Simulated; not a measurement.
# The alpha-Ga2S3 ferroelectric layer bilayer (AB) between two gates

Aim: screening and gap of the neutral alpha-Ga2S3 ferroelectric layer bilayer (AB) between oppositely charged gates.

Main program and level: unnamed code; plane-wave DFT, PBE-D3(BJ), built-in PAW.

Report form: the programs' logs are mostly left out.

### 1. The structure

The cell holds 10 atoms: 6 S and 4 Ga. Its edges and angles: a = 3.650 Å, b = 3.650 Å, c = 61.809 Å, α = 90.0°, β = 90.0°, γ = 120.0°. Regions: layer 1: alpha-Ga2S3 ferroelectric layer, 5 atoms (3 S and 2 Ga); layer 2: alpha-Ga2S3 ferroelectric layer, 5 atoms (3 S and 2 Ga). Vacuum lies along c.

### 2. Relaxing the slab

The starting cell is a guess, so the in-plane lattice and the atoms are relaxed first, with the slab cut off from its images along the normal.

Input file input.yaml:

```yaml
crystal:
  lattice:
    - [3.65, 0.0, 0.0]
    - [-1.825, 3.1609927238, 0.0]
    - [0.0, 0.0, 61.8085709706]
  atoms:
    - { symbol: S, position: [0.0, 0.0, 0.3753524735] }
    - { symbol: Ga, position: [0.3333333333, 0.6666666667, 0.3935943549] }
    - { symbol: S, position: [0.3333333333, 0.6666666667, 0.430320653] }
    - { symbol: Ga, position: [0.6666666667, 0.3333333333, 0.4555077887] }
    - { symbol: S, position: [0.0, 0.0, 0.4757315211] }
    - { symbol: S, position: [0.6666666667, 0.3333333333, 0.5242684789] }
    - { symbol: Ga, position: [0.0, 0.0, 0.5425103602] }
    - { symbol: S, position: [0.0, 0.0, 0.5792366583] }
    - { symbol: Ga, position: [0.3333333333, 0.6666666667, 0.604423794] }
    - { symbol: S, position: [0.6666666667, 0.3333333333, 0.6246475265] }
  periodic: [true, true, false]
kpoints:
  mp_grid: { grid: [12, 12, 1] }
hamiltonian:
  xc: pbe
  dispersion: d3bj
scf:
  occupations: { method: fermi_dirac, width: 0.05 }
  convergence: { dr2_threshold: 1.0e-09 }
relax:
  f_tol: 0.004
  max_steps: 90
  cell: {}
output:
  write_potential: true
  write_density: true
  volumetric_format: npy
```

Started as:

```
$ dft run input.yaml --threads 4 --pin off --max-ram 6144MiB --backend cpu --events-out ev --progress --plain --runs-dir out
```

It took 1.9 min on 4 threads of Intel Xeon Platinum 8488C (Sapphire Rapids), shared host; peak memory 1.6 GiB.

Relaxation path:

| step | energy less that of the first step (eV) | largest force component (eV/Å) | volume (Å³) |
| --- | --- | --- | --- |
| 1 | 0.0000 | 1.0776 | 713.12 |
| 2 | -0.2313 | 0.5662 | 712.87 |
| 3 | -0.2953 | 0.1444 | 700.18 |
| 4 | -0.2989 | 0.0366 | 695.89 |
| 5 | -0.2990 | 0.0412 | 695.11 |
| 6 | -0.2992 | 0.0016 | 695.41 |
| 7* | -0.2981 | 0.0016 | 695.41 |

Relaxation steps marked * repeat the geometry before them on a plane-wave basis chosen anew for their cell, so energy and pressure can jump there.

The run keeps the 6 symmetry operations that it works with, so distortions that break them were not tested.

| cell as run | before | after | change |
| --- | --- | --- | --- |
| a (Å) | 3.650 | 3.604 | -1.2 % |
| b (Å) | 3.650 | 3.604 | -1.2 % |

The atoms that moved most (Å, along periodic axes as changes of fractional coordinates times the final cell, across vacuum about the mean position):

| atom | dx | dy | dz | length |
| --- | --- | --- | --- | --- |
| S10 | 0.000 | 0.000 | -0.234 | 0.234 |
| S1 | 0.000 | 0.000 | 0.221 | 0.221 |
| Ga2 | 0.000 | 0.000 | 0.154 | 0.154 |
| Ga9 | 0.000 | 0.000 | -0.131 | 0.131 |
| S8 | 0.000 | 0.000 | -0.107 | 0.107 |
| S3 | 0.000 | 0.000 | 0.087 | 0.087 |
| Ga4 | 0.000 | 0.000 | 0.062 | 0.062 |
| S5 | 0.000 | 0.000 | -0.045 | 0.045 |

Numbers from this step:

```yaml
energy_at_zero_smearing: -20553.0755 eV
```

The lattice constant a goes from 3.650 to 3.604 Å.

### 3. Gated layer, displacement field 0, start network

The slab is cut off from its images along the normal. Two sheets of opposite charge stand for the gates, so the stack stays neutral in a displacement field; barriers ahead of the sheets keep electrons from leaking to them. The uncharged case sets the zero.

The cell differs from the one that the last finished run ended in (c 61.809 → 60.354 Å).

Input file input.yaml:

```yaml
crystal:
  lattice:
    - [3.6043775094, 0.0, 0.0]
    - [-1.8021887547, 3.121482488, 0.0]
    - [0.0, 0.0, 60.3544251869]
  atoms:
    - { symbol: S, position: [0.0, 0.0, 0.3761116095] }
    - { symbol: Ga, position: [0.3333333333, 0.6666666667, 0.3936864824] }
    - { symbol: S, position: [0.3333333333, 0.6666666667, 0.4301855318] }
    - { symbol: Ga, position: [0.6666666667, 0.3333333333, 0.4555741501] }
    - { symbol: S, position: [0.0, 0.0, 0.4745145481] }
    - { symbol: S, position: [0.6666666667, 0.3333333333, 0.5255069156] }
    - { symbol: Ga, position: [0.0, 0.0, 0.5429822709] }
    - { symbol: S, position: [0.0, 0.0, 0.5794742292] }
    - { symbol: Ga, position: [0.3333333333, 0.6666666667, 0.6048827394] }
    - { symbol: S, position: [0.6666666667, 0.3333333333, 0.6238883905] }
  periodic: [true, true, false]
  symmetry: { detect: true }
kpoints:
  mp_grid: { grid: [24, 24, 1] }
  band_path:
    path: [[0, 0, 0], [0.5, 0, 0], [0.33333333, 0.33333333, 0], [0, 0, 0]]
    npoints: 16
hamiltonian:
  xc: pbe
  dispersion: d3bj
scf:
  occupations: { method: fermi_dirac, width: 0.05 }
  convergence: { dr2_threshold: 1.0e-10 }
output:
  forces: true
  eigenvalues: true
  dos: { projected: true, e_range: [-3, 3], de: 0.01 }
  write_potential: true
  write_density: true
  volumetric_format: npy
  elf: true
external_charges:
  - { charge: 0, barrier: 10, axis: 3, height: 42.154, sigma: 0.25 }
  - { charge: 0, barrier: 10, axis: 3, height: 18.2, sigma: 0.25 }
```

Elapsed: 95 s, on 4 threads; peak memory 2.6 GiB; 6.2 min of CPU time.

Numbers from this step:

- energy at zero smearing: -20553.0754 eV
- gap along the path: 0.4134 eV
- smallest direct gap along the path: 0.6123 eV
- gap, the smaller of path and mesh: 0.4134 eV
- potential beyond the upper barrier and gate, less the barrier, from the Fermi level: 6.566 eV

The electron's electrostatic potential energy less the Fermi level oscillates, so the rows of the table below give means over windows of 2 Å about each position, cut where the curve ends. Its maxima inside the range that stand out by 2 % of the span (Å: eV): 25.6: -3.02, 30.3: 0.674, 34.6: -1.63. Its minima: 23.2: -6.87, 27.6: -5.95, 32.3: -5.52, 36.7: -4.54.

Running mean over a fixed 2.5 Å (it still follows the layers) of the planar mean; beyond a gate it holds the 10 eV model barrier. Electron's electrostatic potential energy less the Fermi level against z; means over each step:

z (Å), electron's electrostatic potential energy less the Fermi level (eV) and a bar from the least value:
```
        6       13.7 ##########################
        8       13.7 ##########################
       10       13.7 ##########################
       12       13.7 ##########################
       14       13.7 ##########################
       16       13.7 ##########################
       18        9.3 ####################
       20        3.8 ############
       22       -2.3 ####
       24       -5.2 
       26       -3.9 ##
       28       -5.1 
       30       -0.2 #######
       32       -4.2 #
       34       -2.3 ####
       36       -3.9 ##
       38       -0.8 ######
       40        6.1 ################
       42       11.0 ######################
       44       16.3 ##############################
       46       16.6 ##############################
       48       16.6 ##############################
       50       16.6 ##############################
       52       16.6 ##############################
       54       16.6 ##############################
       56       16.6 ##############################
```

The density of states has structure finer than the step of the table below, so its rows give means over 0.2 eV, whole bins alone (the curve runs from -3 to 2.17 eV). Peaks (eV: height): -2.98: 7.33, -2.64: 14.1, -2.10: 16.6, -1.98: 9.18, -1.12: 12.6, -0.70: 12.5, 0.96: 6.47.

Table of density of states by energy, zero at the Fermi level of the run, which the smearing sets inside the gap; means over each step:

| energy (eV) | density of states (states/eV a cell) |
| --- | --- |
| -2.8 | 5.98 |
| -2.6 | 7.15 |
| -2.4 | 6.15 |
| -2.2 | 6.21 |
| -2.0 | 7.75 |
| -1.8 | 5.31 |
| -1.6 | 2.84 |
| -1.4 | 2.44 |
| -1.2 | 4.72 |
| -1.0 | 2.69 |
| -0.8 | 3.70 |
| -0.6 | 4.69 |
| -0.4 | 2.69 |
| -0.2 | 0.535 |
| 0.0 | 0 |
| 0.2 | 0.472 |
| 0.4 | 1.07 |
| 0.6 | 1.46 |
| 0.8 | 2.23 |
| 1.0 | 4.08 |
| 1.2 | 3.07 |
| 1.4 | 1.93 |
| 1.6 | 3.36 |
| 1.8 | 3.24 |
| 2.0 | 3.74 |

Projected DOS per atom over height of the atomic layer and energy from the Fermi level. Layers: S Ga S Ga S S Ga S Ga S from below.

Ten even steps from '_' (0.00 states/eV) to '@' (2.48 states/eV), each cell a mean:
```
__::__..__..::__..__
..::..::..__..__..__
::--....____________
..::....____________
::==..::..__________
::--..::..__________
..::__..____________
__..__..____________
____________________
____________________
______________--__::
______________##__++
______________##__@@
______________--__##
__________..__==__@@
__________..__--__--
____--__--..__--__--
____%%__##::__--..--
____++__%%--__--..--
____::__++==__--..--
____--__##++__==..::
____--__==++__::..::
```
Columns: height of the atomic layer (Å) from 22.7 to 37.7 (not evenly spaced); rows upwards: energy from the Fermi level (eV) from -2.98 to 2.17.

The electronic bands at the labelled points (eV, zero at the Fermi level of the run, which the smearing sets inside the gap):

| point | band 41 | band 42 | band 43 | band 44 | band 45 | band 46 | band 47 | band 48 |
| --- | --- | --- | --- | --- | --- | --- | --- | --- |
| Γ | -0.55 | -0.55 | -0.43 | -0.43 | 0.18 | 1.38 | 1.83 | 2.82 |
| halfway | -1.71 | -1.68 | -1.11 | -0.30 | 0.91 | 1.54 | 2.28 | 2.48 |
| M | -2.32 | -1.91 | -1.07 | -0.51 | 0.20 | 0.59 | 1.53 | 1.76 |
| halfway | -2.61 | -2.10 | -1.56 | -0.70 | 0.86 | 1.32 | 2.25 | 2.49 |
| K | -2.72 | -2.25 | -1.98 | -0.65 | 0.93 | 1.65 | 2.29 | 3.07 |
| halfway | -2.05 | -1.37 | -1.10 | -0.80 | 1.35 | 1.94 | 2.74 | 2.82 |
| Γ | -0.55 | -0.55 | -0.43 | -0.43 | 0.18 | 1.38 | 1.83 | 2.82 |

Electrostatic potential energy in the ca plane at fractional y = 0.000, with atoms of S and Ga within 0.2 Å of it. With pseudopotentials it is smooth inside the atoms' cores, unlike the true potential.

Values in eV, 5 rows by 16 columns, each cell a mean:
```
  9   9   8   0  -1  -1  -8 -37 -17  -3  -2  -2 -10 -36 -12  -1
  9   9   8   0  -1  -1  -3  -9  -9  -5  -4  -5  -7  -8  -2  -1
  9   9   8   0  -1  -2  -2  -5 -11  -7  -6  -7 -10  -4  -1  -2
  9   9   8   0  -1  -1  -4 -14  -9  -4  -3  -4  -7 -13  -4  -1
  9   9   8   0  -1  -1 -10 -39 -20  -3  -2  -2 -12 -39 -15  -1
```
Columns run along c (16.0 Å, from fractional 0.25 to 0.52 of the cell; values clipped at the 3rd and 97th percentile), rows up along a (3.6 Å). Atoms in or near the plane, at fractional coordinates: S at (0.38, 0.00), S at (0.47, 0.00).

Valence density in the ca plane at fractional y = 0.000, with atoms of S and Ga within 0.2 Å of it. It is the smooth field of the valence electrons, not physical close to the nuclei.

Ten even steps from '0' (0.0 e/Å³) to '9' (1.1 e/Å³), each cell a mean:
```
00000000000000000159779510000000014886962000
00000000000000000126886310000000013688631000
00000000000000000012333210001121112333210000
00000000000000000000112211112333222111000001
00000000000000000000011211112343222110000001
00000000000000000001122211011222112222100000
00000000000000000013564210001111112455420000
00000000000000000148998410000000013799951000
00000000000000000269449520000000014862972000
```
Columns run along c (16.0 Å, from fractional 0.25 to 0.52 of the cell), rows up along a (3.6 Å). Atoms in or near the plane, at fractional coordinates: S at (0.38, 0.00), S at (0.47, 0.00).

ELF in the ca plane at fractional y = 0.000, with atoms of S and Ga within 0.2 Å of it. It is the smooth field of the valence electrons, not physical close to the nuclei.

Values, 5 rows by 16 columns, each cell a mean:
```
0.00 0.00 0.00 0.00 0.02 0.36 0.85 0.63 0.69 0.11 0.09 0.08 0.57 0.60 0.82 0.08
0.00 0.00 0.00 0.00 0.00 0.08 0.40 0.60 0.42 0.21 0.56 0.44 0.33 0.61 0.35 0.20
0.00 0.00 0.00 0.00 0.00 0.01 0.06 0.20 0.22 0.30 0.74 0.61 0.20 0.21 0.06 0.35
0.00 0.00 0.00 0.00 0.01 0.15 0.58 0.74 0.53 0.17 0.43 0.32 0.41 0.74 0.51 0.14
0.00 0.00 0.00 0.00 0.03 0.40 0.88 0.48 0.68 0.10 0.04 0.05 0.59 0.43 0.86 0.09
```
Columns run along c (16.0 Å, from fractional 0.25 to 0.52 of the cell), rows up along a (3.6 Å). Atoms in or near the plane, at fractional coordinates: S at (0.38, 0.00), S at (0.47, 0.00).

The gap, the smaller of path and mesh, is 0.413 eV.

### 4. Gated layer, displacement field 0.543 V/nm

Changes to input.yaml since step 3:

```diff
@@ -32,3 +32,2 @@
   eigenvalues: true
-  dos: { projected: true, e_range: [-3, 3], de: 0.01 }
   write_potential: true
@@ -36,5 +35,6 @@
   volumetric_format: npy
-  elf: true
 external_charges:
   - { charge: 0, barrier: 10, axis: 3, height: 42.154, sigma: 0.25 }
+  - { charge: -0.003375, axis: 3, height: 43.654, sigma: 0.5 }
   - { charge: 0, barrier: 10, axis: 3, height: 18.2, sigma: 0.25 }
+  - { charge: 0.003375, axis: 3, height: 16.7, sigma: 0.5 }
```

Wall time 1.7 min (4 threads); peak memory 2.2 GiB; 6.9 min of CPU time.

This step gave:

| Property | Result |
| --- | --- |
| energy at zero smearing | -20553.0646 eV |
| gap along the path | 0.3404 eV |
| smallest direct gap along the path | 0.5378 eV |
| gap, the smaller of path and mesh | 0.3404 eV |
| potential beyond the upper barrier and gate, less the barrier, from the Fermi level | 6.874 eV |

The electronic bands at the labelled points (eV, zero at the Fermi level of the run, which the smearing sets inside the gap):

| point | band 41 | band 42 | band 43 | band 44 | band 45 | band 46 | band 47 | band 48 |
| --- | --- | --- | --- | --- | --- | --- | --- | --- |
| Γ | -0.51 | -0.51 | -0.40 | -0.40 | 0.14 | 1.37 | 1.83 | 2.82 |
| halfway | -1.73 | -1.65 | -1.07 | -0.27 | 0.87 | 1.51 | 2.29 | 2.45 |
| M | -2.29 | -1.93 | -1.03 | -0.48 | 0.17 | 0.56 | 1.54 | 1.75 |
| halfway | -2.59 | -2.12 | -1.53 | -0.66 | 0.83 | 1.28 | 2.28 | 2.46 |
| K | -2.70 | -2.24 | -1.98 | -0.61 | 0.90 | 1.61 | 2.31 | 3.09 |
| halfway | -2.07 | -1.34 | -1.07 | -0.77 | 1.32 | 1.90 | 2.75 | 2.80 |
| Γ | -0.51 | -0.51 | -0.40 | -0.40 | 0.14 | 1.37 | 1.83 | 2.82 |

The gap, the smaller of path and mesh, is 0.340 eV.

### 5. Gated layer, displacement field 1.09 V/nm

Changes to input.yaml since step 4:

```diff
@@ -37,4 +37,4 @@
   - { charge: 0, barrier: 10, axis: 3, height: 42.154, sigma: 0.25 }
-  - { charge: -0.003375, axis: 3, height: 43.654, sigma: 0.5 }
+  - { charge: -0.006751, axis: 3, height: 43.654, sigma: 0.5 }
   - { charge: 0, barrier: 10, axis: 3, height: 18.2, sigma: 0.25 }
-  - { charge: 0.003375, axis: 3, height: 16.7, sigma: 0.5 }
+  - { charge: 0.006751, axis: 3, height: 16.7, sigma: 0.5 }
```

It took 1.7 min on 4 threads; peak memory 2.1 GiB.

Electronic bands along the path, in eV, zero at the Fermi level of the run, which the smearing sets inside the gap:

| point | band 41 | band 42 | band 43 | band 44 | band 45 | band 46 | band 47 | band 48 |
| --- | --- | --- | --- | --- | --- | --- | --- | --- |
| Γ | -0.49 | -0.49 | -0.37 | -0.37 | 0.10 | 1.36 | 1.83 | 2.81 |
| halfway | -1.72 | -1.62 | -1.04 | -0.24 | 0.84 | 1.48 | 2.30 | 2.43 |
| M | -2.26 | -1.96 | -1.00 | -0.45 | 0.15 | 0.53 | 1.53 | 1.74 |
| halfway | -2.56 | -2.14 | -1.50 | -0.63 | 0.81 | 1.25 | 2.30 | 2.43 |
| K | -2.68 | -2.23 | -1.98 | -0.58 | 0.87 | 1.58 | 2.34 | 3.06 |
| halfway | -2.08 | -1.31 | -1.04 | -0.74 | 1.29 | 1.87 | 2.74 | 2.80 |
| Γ | -0.49 | -0.49 | -0.37 | -0.37 | 0.10 | 1.36 | 1.83 | 2.81 |

The gap, the smaller of path and mesh, is 0.279 eV.

### 6. Gated layer, displacement field 2.17 V/nm

Changes to input.yaml since step 5:

```diff
@@ -32,2 +32,3 @@
   eigenvalues: true
+  dos: { projected: true, e_range: [-3, 3], de: 0.01 }
   write_potential: true
@@ -35,6 +36,7 @@
   volumetric_format: npy
+  elf: true
 external_charges:
   - { charge: 0, barrier: 10, axis: 3, height: 42.154, sigma: 0.25 }
-  - { charge: -0.006751, axis: 3, height: 43.654, sigma: 0.5 }
+  - { charge: -0.013501, axis: 3, height: 43.654, sigma: 0.5 }
   - { charge: 0, barrier: 10, axis: 3, height: 18.2, sigma: 0.25 }
-  - { charge: 0.006751, axis: 3, height: 16.7, sigma: 0.5 }
+  - { charge: 0.013501, axis: 3, height: 16.7, sigma: 0.5 }
```

Elapsed: 1.8 min, on 4 threads; peak memory 2.6 GiB.

The density of states has structure finer than the step of the table below, so its rows give means over 0.2 eV, whole bins alone (the curve runs from -3 to 2.05 eV). Peaks (eV: height): -2.65: 12.0, -2.16: 18.8, -0.98: 11.3, -0.58: 11.1, 0.86: 5.89, 1.48: 5.02.

Table of density of states by energy, zero at the Fermi level of the run, which the smearing sets inside the gap; means over each step:

| energy (eV) | density of states (states/eV a cell) |
| --- | --- |
| -2.8 | 5.99 |
| -2.6 | 6.83 |
| -2.4 | 5.47 |
| -2.2 | 8.51 |
| -2.0 | 6.71 |
| -1.8 | 4.69 |
| -1.6 | 2.35 |
| -1.4 | 2.23 |
| -1.2 | 2.71 |
| -1.0 | 5.10 |
| -0.8 | 1.26 |
| -0.6 | 6.09 |
| -0.4 | 3.21 |
| -0.2 | 1.82 |
| 0.0 | 0.0106 |
| 0.2 | 0.968 |
| 0.4 | 1.16 |
| 0.6 | 1.95 |
| 0.8 | 3.32 |
| 1.0 | 3.60 |
| 1.2 | 2.47 |
| 1.4 | 2.57 |
| 1.6 | 2.54 |
| 1.8 | 3.50 |

The gap, the smaller of path and mesh, is 0.185 eV.

### 7. Gated layer, displacement field 4.34 V/nm

Changes to input.yaml since step 6:

```diff
@@ -39,4 +39,4 @@
   - { charge: 0, barrier: 10, axis: 3, height: 42.154, sigma: 0.25 }
-  - { charge: -0.013501, axis: 3, height: 43.654, sigma: 0.5 }
+  - { charge: -0.027002, axis: 3, height: 43.654, sigma: 0.5 }
   - { charge: 0, barrier: 10, axis: 3, height: 18.2, sigma: 0.25 }
-  - { charge: 0.013501, axis: 3, height: 16.7, sigma: 0.5 }
+  - { charge: 0.027002, axis: 3, height: 16.7, sigma: 0.5 }
```

Elapsed: 2 min, on 4 threads; peak memory 2.6 GiB.

The gap, the smaller of path and mesh, is 0.068 eV.

[end of part 1 of 2]

[Logs are printed without paths, hosts, clocks, repeated set-up lines and the standing remarks that a program may print on its own settings, such as how far it seeks lower states.]

[Hosts, paths, dates, database ids (printed as entryN), source tags and the programs' standing remarks are cut or masked in the printed files.]

[Maps of the electrostatic potential energy from the program leave out the sawtooth potential of an applied field or a dipole correction, so their vacuum need not be flat; planar profiles and work functions include it.]

[The density of states shown here was stored with 400 of the rows of the run's finer table, so its peaks can read low, often by over a quarter, or be missed, and its means over a window can be off by a tenth or more.]
